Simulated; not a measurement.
# P on Nb(110): change of the work function, part 2 of 4

Aim: the work function of Nb(110) at several coverages of P (hollow site), and the dipole that each adsorbate carries.

Plane-wave DFT, PBE, built-in PAW.

So far, work function, upper face (eV): step 2 (the clean slab) 4.49.

### 3. Adsorbate added, k-mesh 4×4×1, coverage 0.111 ML

System of this step: Nb36P (P/Nb(110)). The cell holds 37 atoms: 36 Nb and 1 P. Cell: a = 8.574 Å, b = 8.574 Å, c = 27.243 Å, α = 90.0°, β = 90.0°, γ = 70.5°. Vacuum lies along c.

The clean slab as it ended is repeated in the plane and the adsorbate is set on one face; the cell's size fixes the coverage, and the k-mesh shrinks with it to keep the sampling density about even. Adsorbate and upper layers relax, since the dipole depends on the height.

Input file input.yaml:

```yaml
crystal:
  lattice:
    - [7.0003571337, -4.95, 0.0]
    - [7.0003571337, 4.95, 0.0]
    - [0.0, 0.0, 27.2430556071]
  atoms:
    - { symbol: Nb, position: [0.0, 0.0, 0.3303594182] }
    - { symbol: Nb, position: [0.1666666667, 0.1666666667, 0.416012526] }
    - { symbol: Nb, position: [0.0, 0.0, 0.5027365354] }
    - { symbol: Nb, position: [0.1666666667, 0.1666666667, 0.5853464642] }
    - { symbol: Nb, position: [0.0, 0.3333333333, 0.3303594182] }
    - { symbol: Nb, position: [0.1666666667, 0.5, 0.416012526] }
    - { symbol: Nb, position: [0.0, 0.3333333333, 0.5027365354] }
    - { symbol: Nb, position: [0.1666666667, 0.5, 0.5853464642] }
    - { symbol: Nb, position: [0.0, 0.6666666667, 0.3303594182] }
    - { symbol: Nb, position: [0.1666666667, 0.8333333333, 0.416012526] }
    - { symbol: Nb, position: [0.0, 0.6666666667, 0.5027365354] }
    - { symbol: Nb, position: [0.1666666667, 0.8333333333, 0.5853464642] }
    - { symbol: Nb, position: [0.3333333333, 0.0, 0.3303594182] }
    - { symbol: Nb, position: [0.5, 0.1666666667, 0.416012526] }
    - { symbol: Nb, position: [0.3333333333, 0.0, 0.5027365354] }
    - { symbol: Nb, position: [0.5, 0.1666666667, 0.5853464642] }
    - { symbol: Nb, position: [0.3333333333, 0.3333333333, 0.3303594182] }
    - { symbol: Nb, position: [0.5, 0.5, 0.416012526] }
    - { symbol: Nb, position: [0.3333333333, 0.3333333333, 0.5027365354] }
    - { symbol: Nb, position: [0.5, 0.5, 0.5853464642] }
    - { symbol: Nb, position: [0.3333333333, 0.6666666667, 0.3303594182] }
    - { symbol: Nb, position: [0.5, 0.8333333333, 0.416012526] }
    - { symbol: Nb, position: [0.3333333333, 0.6666666667, 0.5027365354] }
    - { symbol: Nb, position: [0.5, 0.8333333333, 0.5853464642] }
    - { symbol: Nb, position: [0.6666666667, 0.0, 0.3303594182] }
    - { symbol: Nb, position: [0.8333333333, 0.1666666667, 0.416012526] }
    - { symbol: Nb, position: [0.6666666667, 0.0, 0.5027365354] }
    - { symbol: Nb, position: [0.8333333333, 0.1666666667, 0.5853464642] }
    - { symbol: Nb, position: [0.6666666667, 0.3333333333, 0.3303594182] }
    - { symbol: Nb, position: [0.8333333333, 0.5, 0.416012526] }
    - { symbol: Nb, position: [0.6666666667, 0.3333333333, 0.5027365354] }
    - { symbol: Nb, position: [0.8333333333, 0.5, 0.5853464642] }
    - { symbol: Nb, position: [0.6666666667, 0.6666666667, 0.3303594182] }
    - { symbol: Nb, position: [0.8333333333, 0.8333333333, 0.416012526] }
    - { symbol: Nb, position: [0.6666666667, 0.6666666667, 0.5027365354] }
    - { symbol: Nb, position: [0.8333333333, 0.8333333333, 0.5853464642] }
    - { symbol: P, position: [0.28, 0.28, 0.6696405818] }
kpoints:
  mp_grid: { grid: [4, 4, 1] }
hamiltonian:
  xc: pbe
scf:
  occupations: { method: fermi_dirac, width: 0.1 }
  convergence: { dr2_threshold: 1.0e-08 }
efield:
  axis: 3
  dipole_correction: true
  ramp_position: 0.97
  ramp_width: 0.06
relax:
  f_tol: 0.02
  max_steps: 60
  constraints:
    - { sites: [0, 1, 4, 5, 8, 9, 12, 13, 16, 17, 20, 21, 24, 25, 28, 29, 32, 33] }
output:
  write_potential: true
  write_density: true
  volumetric_format: npy
```

The run is started by

```
dft run input.yaml --threads 4 --pin off --max-ram 16384MiB --backend cpu --events-out ev --progress --plain --runs-dir out
```

Numbers of over 12 decimals in the logs are rounded to 6 here.

Log:

```text
[...]
Crystal: 37 atoms, lattice volume = 1888.040 Å³
Basis set: ecut = 420 eV, 36957 PW (Γ), exchange–correlation on 120×120×384 points (8 copies of the dense FFT grid, shifted against one another)
Bands: 284, of which v1, the nominal top of the filled ones, is band 237 counted from 1 (236 counted from 0)
Symmetry: 2 space group operations
[...]
k-points: 7 of 16 (time reversal used)
[...]
SCF iter   1: F=—  HF=-164622.196927 eV  |F-HF|=—  |Δ(HF+E_count)|=         —  Δρ=9.30e-3  dr2=2.89e1  ethr=1.77e-3  p=-0.130 e·Å  D=-1.24e-2 V/Å  ΔV_dip=0.34 eV  dr2_dipole=3.69e-4  V_vac-E_F(+/−)=5.21/4.87 eV  ⟨swp⟩=11.6  Hψ=9853  notcnv=0
[...]
SCF iter   9: F=-164621.273793 eV  HF=-164621.273793 eV  |F-HF|=1.84e-8  |Δ(HF+E_count)|=   1.25e-7  Δρ=4.99e-7  dr2=9.07e-9  ethr=2.11e-12  p=-0.173 e·Å  D=-1.65e-2 V/Å  ΔV_dip=0.45 eV  dr2_dipole=3.95e-11  V_vac-E_F(+/−)=4.98/4.53 eV  ⟨swp⟩=11.3  Hψ=14441  notcnv=0
SCF 1 converged in 9 iterations: F = -164621.273793 eV  dr2 = 9.07e-9
[...]
relax step   1: F+E_penalty+E_count = -164621.27379284 eV  Δ(F+E_penalty+E_count) = +0.000e0 eV  max|allowed force component| = 3.260e0 eV/Å  Δτ_max = 0.0000 Å  (9 SCF iters, accepted)
[...]
SCF iter   9: F=-164622.061315 eV  HF=-164622.061315 eV  |F-HF|=2.01e-8  |Δ(HF+E_count)|=   7.67e-8  Δρ=3.76e-7  dr2=4.93e-9  ethr=2.11e-12  p=-0.147 e·Å  D=-1.41e-2 V/Å  ΔV_dip=0.38 eV  dr2_dipole=5.59e-11  V_vac-E_F(+/−)=4.91/4.53 eV  ⟨swp⟩=10.7  Hψ=14516  notcnv=0
SCF 2 converged in 9 iterations: F = -164622.061315 eV  dr2 = 4.93e-9
relax step   2: F+E_penalty+E_count = -164622.06131540 eV  Δ(F+E_penalty+E_count) = -7.875e-1 eV  max|allowed force component| = 2.146e0 eV/Å  Δτ_max = 0.1949 Å  (9 SCF iters, accepted)
SCF iter   1: F=—  HF=-164622.440968 eV  |F-HF|=—  |Δ(HF+E_count)|=         —  Δρ=2.26e-3  dr2=4.27e-1  ethr=9.08e-4  p=-0.147 e·Å  D=-1.41e-2 V/Å  ΔV_dip=0.38 eV  dr2_dipole=2.96e-2  V_vac-E_F(+/−)=4.91/4.53 eV  ⟨swp⟩=5.9  Hψ=3804  notcnv=0
[...]
SCF iter   9: F=-164622.394605 eV  HF=-164622.394605 eV  |F-HF|=1.29e-8  |Δ(HF+E_count)|=   4.92e-8  Δρ=3.11e-7  dr2=3.33e-9  ethr=2.11e-12  p=-0.108 e·Å  D=-1.03e-2 V/Å  ΔV_dip=0.28 eV  dr2_dipole=2.88e-11  V_vac-E_F(+/−)=4.81/4.52 eV  ⟨swp⟩=10.9  Hψ=14102  notcnv=0
SCF 3 converged in 9 iterations: F = -164622.394605 eV  dr2 = 3.33e-9
[...]
relax step   3: F+E_penalty+E_count = -164622.39460500 eV  Δ(F+E_penalty+E_count) = -3.333e-1 eV  max|allowed force component| = 6.545e-1 eV/Å  Δτ_max = 0.1949 Å  (9 SCF iters, accepted)
[...]
relax step   4: F+E_penalty+E_count = -164622.55846550 eV  Δ(F+E_penalty+E_count) = -1.639e-1 eV  max|allowed force component| = 6.007e-1 eV/Å  Δτ_max = 0.1949 Å  (9 SCF iters, accepted)
[...]
relax step   5: F+E_penalty+E_count = -164622.66960302 eV  Δ(F+E_penalty+E_count) = -1.111e-1 eV  max|allowed force component| = 3.269e-1 eV/Å  Δτ_max = 0.1968 Å  (9 SCF iters, accepted)
[...]
relax step   6: F+E_penalty+E_count = -164622.72119460 eV  Δ(F+E_penalty+E_count) = -5.159e-2 eV  max|allowed force component| = 1.343e-1 eV/Å  Δτ_max = 0.2000 Å  (9 SCF iters, accepted)
[...]
relax step   7: F+E_penalty+E_count = -164622.73126369 eV  Δ(F+E_penalty+E_count) = -1.007e-2 eV  max|allowed force component| = 5.165e-2 eV/Å  Δτ_max = 0.0951 Å  (8 SCF iters, accepted)
SCF iter   1: F=—  HF=-164622.733457 eV  |F-HF|=—  |Δ(HF+E_count)|=         —  Δρ=4.78e-4  dr2=1.08e-2  ethr=1.17e-5  p=-0.083 e·Å  D=-7.98e-3 V/Å  ΔV_dip=0.22 eV  dr2_dipole=1.93e-4  V_vac-E_F(+/−)=4.74/4.53 eV  ⟨swp⟩=2.3  Hψ=3324  notcnv=0
[...]
SCF iter   7: F=-164622.732688 eV  HF=-164622.732688 eV  |F-HF|=2.82e-8  |Δ(HF+E_count)|=   6.94e-8  Δρ=4.23e-7  dr2=5.07e-9  ethr=2.11e-12  p=-0.083 e·Å  D=-7.94e-3 V/Å  ΔV_dip=0.22 eV  dr2_dipole=3.56e-11  V_vac-E_F(+/−)=4.74/4.53 eV  ⟨swp⟩=10.9  Hψ=14767  notcnv=0
SCF 8 converged in 7 iterations: F = -164622.732688 eV  dr2 = 5.07e-9
relax step   8: F+E_penalty+E_count = -164622.73268837 eV  Δ(F+E_penalty+E_count) = -1.425e-3 eV  max|allowed force component| = 1.124e-2 eV/Å  Δτ_max = 0.0169 Å  (7 SCF iters, accepted)
NSCF: frozen V_eff on 7 k-points
[...]
SCF converged after 7 iterations
Free energy (F): -164622.732688 eV
[...]
Internal energy: -164621.154440 eV  (E = F + TS)
E sigma→0 (E₀):  -164621.943564 eV
Entropy (-TS):   -1.578248 eV (-42.655 meV/atom)
Fermi energy:    3.326148 eV
Dipole field:    D = -0.007933 V/Å  (p = -0.082768 e·Å, saw-weighted, corrected)
Work function:   Φ+ = 4.7425 eV   Φ− = 4.5264 eV
[...]
--- Forces (eV/Å), atoms counted from 1 ---
  atom   1  Nb     0.02156546     0.00000000     0.28656571
  atom   2  Nb     0.04004920     0.00000000    -0.37188339
  atom   3  Nb     0.00516236     0.00000000    -0.00107011
  atom   4  Nb    -0.00525440     0.00000000    -0.00091143
  atom   5  Nb    -0.00644302    -0.01353410     0.31787491
  atom   6  Nb     0.00000156    -0.00711575    -0.28433817
  atom   7  Nb    -0.00079480     0.00064245    -0.00095094
  atom   8  Nb    -0.00474129     0.00667614    -0.00278031
  atom   9  Nb    -0.00017049     0.01897398     0.32749048
  atom  10  Nb     0.00994183    -0.01505083    -0.25846435
  atom  11  Nb     0.00054309    -0.00183148    -0.00250777
  atom  12  Nb     0.00097885     0.00276190     0.00013250
  atom  13  Nb    -0.00644302     0.01353410     0.31787491
  atom  14  Nb     0.00000156     0.00711575    -0.28433817
  atom  15  Nb    -0.00079480    -0.00064245    -0.00095094
  atom  16  Nb    -0.00474129    -0.00667614    -0.00278031
  atom  17  Nb    -0.00017307     0.00000000     0.33030767
  atom  18  Nb    -0.04181089     0.00000000    -0.37302751
  atom  19  Nb     0.00442547     0.00000000     0.01124163
  atom  20  Nb     0.00516140     0.00000000    -0.00270110
  atom  21  Nb     0.00657363    -0.01384565     0.31828839
  atom  22  Nb    -0.01109929     0.01523572    -0.25838173
  atom  23  Nb     0.00380155    -0.00128864    -0.00133410
  atom  24  Nb     0.00499803    -0.00126597     0.00315977
  atom  25  Nb    -0.00017049    -0.01897398     0.32749048
  atom  26  Nb     0.00994183     0.01505083    -0.25846435
  atom  27  Nb     0.00054309     0.00183148    -0.00250777
  atom  28  Nb     0.00097885    -0.00276190     0.00013250
  atom  29  Nb     0.00657363     0.01384565     0.31828839
  atom  30  Nb    -0.01109929    -0.01523572    -0.25838173
  atom  31  Nb     0.00380155     0.00128864    -0.00133410
  atom  32  Nb     0.00499803     0.00126597     0.00315977
  atom  33  Nb    -0.02130047     0.00000000     0.28585903
  atom  34  Nb     0.00061707     0.00000000    -0.49015565
  atom  35  Nb    -0.01112484     0.00000000     0.00257137
  atom  36  Nb    -0.00461592     0.00000000     0.00093345
  atom  37  P      0.00014075     0.00000000     0.00586047
  max |Σ_I F_I| component: 3.25e-5 eV/Å
--- Band table (eV; the first three rows and the last of 7) ---
  k-point 0: bands = [... 233 lower, 3.3941, 3.5013, 3.5195, 3.5877, 3.5896, 3.6348, 3.6510, 3.6557, ... 43 higher]
  k-point 1: bands = [... 233 lower, 3.2793, 3.3293, 3.3701, 3.3747, 3.4395, 3.4761, 3.5328, 3.5781, ... 43 higher]
  k-point 2: bands = [... 233 lower, 3.1836, 3.2095, 3.2274, 3.2615, 3.2709, 3.3659, 3.3794, 3.4869, ... 43 higher]
  k-point 6: bands = [... 233 lower, 3.1024, 3.1742, 3.1757, 3.2234, 3.2632, 3.2708, 3.3108, 3.3194, ... 43 higher]
--- Relaxed structure (8 steps of the walk, 8 accepted, 0 SCFs on fresh bases) ---
  F+E_penalty+E_count = -164622.73268837 eV   max|allowed force component| = 1.124e-2 eV/Å
  atoms:
    - { symbol: Nb, position: [0.0, 0.0, 0.3303594182] }
    - { symbol: Nb, position: [0.166667, 0.166667, 0.416012526] }
    - { symbol: Nb, position: [0.00122522, 0.00122522, 0.502688] }
    - { symbol: Nb, position: [0.167404, 0.167404, 0.588876] }
    - { symbol: Nb, position: [5.551115123125783e-17, 0.3333333333, 0.3303594182] }
    - { symbol: Nb, position: [0.166667, 0.5, 0.416012526] }
    - { symbol: Nb, position: [0.000369721, 0.331874, 0.502876] }
    - { symbol: Nb, position: [0.156839, 0.509872, 0.585131] }
    - { symbol: Nb, position: [1.1102230246251565e-16, 0.6666666667, 0.3303594182] }
    - { symbol: Nb, position: [0.166667, 0.8333333333, 0.416012526] }
    - { symbol: Nb, position: [-0.00257002, 0.669231, 0.501489] }
    - { symbol: Nb, position: [0.166533, 0.835319, 0.585121] }
    - { symbol: Nb, position: [0.3333333333, 5.551115123125783e-17, 0.3303594182] }
    - { symbol: Nb, position: [0.5, 0.166667, 0.416012526] }
    - { symbol: Nb, position: [0.331874, 0.000369721, 0.502876] }
    - { symbol: Nb, position: [0.509872, 0.156839, 0.585131] }
    - { symbol: Nb, position: [0.333333, 0.333333, 0.3303594182] }
    - { symbol: Nb, position: [0.5, 0.5, 0.416012526] }
    - { symbol: Nb, position: [0.333286, 0.333286, 0.502967] }
    - { symbol: Nb, position: [0.499207, 0.499207, 0.588870] }
    - { symbol: Nb, position: [0.333333, 0.6666666667, 0.3303594182] }
    - { symbol: Nb, position: [0.5, 0.833333, 0.416012526] }
    - { symbol: Nb, position: [0.334721, 0.666249, 0.502867] }
    - { symbol: Nb, position: [0.500060, 0.831228, 0.585078] }
    - { symbol: Nb, position: [0.6666666667, 1.1102230246251565e-16, 0.3303594182] }
    - { symbol: Nb, position: [0.8333333333, 0.166667, 0.416012526] }
    - { symbol: Nb, position: [0.669231, -0.00257002, 0.501489] }
    - { symbol: Nb, position: [0.835319, 0.166533, 0.585121] }
    - { symbol: Nb, position: [0.6666666667, 0.333333, 0.3303594182] }
    - { symbol: Nb, position: [0.833333, 0.5, 0.416012526] }
    - { symbol: Nb, position: [0.666249, 0.334721, 0.502867] }
    - { symbol: Nb, position: [0.831228, 0.500060, 0.585078] }
    - { symbol: Nb, position: [0.666667, 0.666667, 0.3303594182] }
    - { symbol: Nb, position: [0.8333333333, 0.8333333333, 0.416012526] }
    - { symbol: Nb, position: [0.665460, 0.665460, 0.502672] }
    - { symbol: Nb, position: [0.833414, 0.833414, 0.585425] }
    - { symbol: P, position: [0.333253, 0.333253, 0.646750] }
```

The job ended after 21 min (4 threads of Arm Neoverse V1, shared host; peak memory 9.6 GiB; 86 min of CPU time).

Relaxation path:

| step | energy less that of the first step (eV) | largest force component (eV/Å) |
| --- | --- | --- |
| 1 | 0.0000 | 3.2604 |
| 2 | -0.7875 | 2.1457 |
| 3 | -1.1208 | 0.6545 |
| 4 | -1.2847 | 0.6007 |
| 5 | -1.3958 | 0.3269 |
| 6 | -1.4474 | 0.1343 |
| 7 | -1.4575 | 0.0516 |
| 8 | -1.4589 | 0.0112 |

Forces are held to the 2 operations that the run works with; a distortion that breaks them can't arise in this run.

The atoms that moved most (Å):

| atom | dx | dy | dz | length |
| --- | --- | --- | --- | --- |
| P37 | 0.746 | 0.000 | -0.624 | 0.972 |
| Nb8 | 0.000 | 0.098 | -0.006 | 0.098 |
| Nb16 | 0.000 | -0.098 | -0.006 | 0.098 |
| Nb4 | 0.010 | 0.000 | 0.096 | 0.097 |
| Nb20 | -0.011 | 0.000 | 0.096 | 0.097 |
| Nb27 | 0.000 | -0.025 | -0.034 | 0.042 |
| Nb11 | 0.000 | 0.025 | -0.034 | 0.042 |
| Nb24 | -0.014 | -0.011 | -0.007 | 0.019 |

Final coordinates:

```cif
data_structure
_symmetry_space_group_name_H-M 'P 1'
_symmetry_Int_Tables_number 1
_cell_length_a 8.5737
_cell_length_b 8.5737
_cell_length_c 27.2431
_cell_angle_alpha 90.000
_cell_angle_beta 90.000
_cell_angle_gamma 70.529
_cell_volume 1888.04
loop_
_atom_site_label
_atom_site_type_symbol
_atom_site_fract_x
_atom_site_fract_y
_atom_site_fract_z
_atom_site_occupancy
Nb1 Nb 0.00000 0.00000 0.33036 1
Nb2 Nb 0.16667 0.16667 0.41601 1
Nb3 Nb 0.00123 0.00123 0.50269 1
Nb4 Nb 0.16740 0.16740 0.58888 1
Nb5 Nb 0.00000 0.33333 0.33036 1
Nb6 Nb 0.16667 0.50000 0.41601 1
Nb7 Nb 0.00037 0.33187 0.50288 1
Nb8 Nb 0.15684 0.50987 0.58513 1
Nb9 Nb 0.00000 0.66667 0.33036 1
Nb10 Nb 0.16667 0.83333 0.41601 1
Nb11 Nb 0.99743 0.66923 0.50149 1
Nb12 Nb 0.16653 0.83532 0.58512 1
Nb13 Nb 0.33333 0.00000 0.33036 1
Nb14 Nb 0.50000 0.16667 0.41601 1
Nb15 Nb 0.33187 0.00037 0.50288 1
Nb16 Nb 0.50987 0.15684 0.58513 1
Nb17 Nb 0.33333 0.33333 0.33036 1
Nb18 Nb 0.50000 0.50000 0.41601 1
Nb19 Nb 0.33329 0.33329 0.50297 1
Nb20 Nb 0.49921 0.49921 0.58887 1
Nb21 Nb 0.33333 0.66667 0.33036 1
Nb22 Nb 0.50000 0.83333 0.41601 1
Nb23 Nb 0.33472 0.66625 0.50287 1
Nb24 Nb 0.50006 0.83123 0.58508 1
Nb25 Nb 0.66667 0.00000 0.33036 1
Nb26 Nb 0.83333 0.16667 0.41601 1
Nb27 Nb 0.66923 0.99743 0.50149 1
Nb28 Nb 0.83532 0.16653 0.58512 1
Nb29 Nb 0.66667 0.33333 0.33036 1
Nb30 Nb 0.83333 0.50000 0.41601 1
Nb31 Nb 0.66625 0.33472 0.50287 1
Nb32 Nb 0.83123 0.50006 0.58508 1
Nb33 Nb 0.66667 0.66667 0.33036 1
Nb34 Nb 0.83333 0.83333 0.41601 1
Nb35 Nb 0.66546 0.66546 0.50267 1
Nb36 Nb 0.83341 0.83341 0.58543 1
P37 P 0.33325 0.33325 0.64675 1
```

This step gave:

- energy at zero smearing: -164621.9436 eV
- work function, upper face: 4.743 eV
- work function, lower face: 4.526 eV
- dipole along the normal: -0.08277 e·Å
- step between the vacuum levels: 0.2161 eV

Running mean over 2.333 Å of the planar mean; the ramp of the sawtooth is left out. Electron's electrostatic potential energy less the Fermi level against z:

z (Å), electron's electrostatic potential energy less the Fermi level (eV) and a bar from the least value:
```
      3.5        4.5 ##############################
      4.0        4.5 ##############################
      4.5        4.5 ##############################
      5.0        4.5 ##############################
      5.5        4.5 #############################
      6.0        4.3 #############################
      6.5        3.9 #############################
      7.0        2.8 ##########################
      7.5       -0.5 ####################
      8.0       -5.9 ##########
      8.5       -9.9 ###
      9.0      -11.0 #
      9.5      -11.1 #
     10.0      -11.0 #
     10.5      -10.9 #
     11.0      -10.9 #
     11.5      -10.9 #
     12.0      -10.8 #
     12.5      -10.7 ##
     13.0      -10.8 #
     13.5      -10.9 #
     14.0      -11.1 #
     14.5      -11.5 
     15.0      -11.6 
     15.5      -11.4 
     16.0      -11.2 #
     16.5      -10.1 ###
     17.0       -6.3 ##########
     17.5       -1.1 ###################
     18.0        2.1 #########################
     18.5        3.4 ###########################
     19.0        4.2 #############################
     19.5        4.6 ##############################
     20.0        4.7 ##############################
     20.5        4.7 ##############################
     21.0        4.7 ##############################
     21.5        4.7 ##############################
     22.0        4.7 ##############################
     22.5        4.7 ##############################
     23.0        4.7 ##############################
     23.5        4.7 ##############################
     24.0        4.7 ##############################
```

The relaxation took 8 steps and lowered the energy by 1.5 eV; the largest force on the free atoms ends at 0.011 eV/Å.

The covered face has 4.74 eV, +0.25 eV against the clean one; the bare back face has moved by -0.00 eV, a measure of how thin the slab is.

(Part 2 of 4 ends here.)

[Logs are printed without paths, hosts, clocks, repeated set-up lines and the standing remarks that a program may print on its own settings, such as how far it seeks lower states.]

[Hosts, paths, dates, database ids (printed as entryN), source tags and the programs' standing remarks are cut or masked in the printed files.]

[Maps of the electrostatic potential energy from the program leave out the sawtooth potential of an applied field or a dipole correction, so their vacuum need not be flat; planar profiles and work functions include it.]
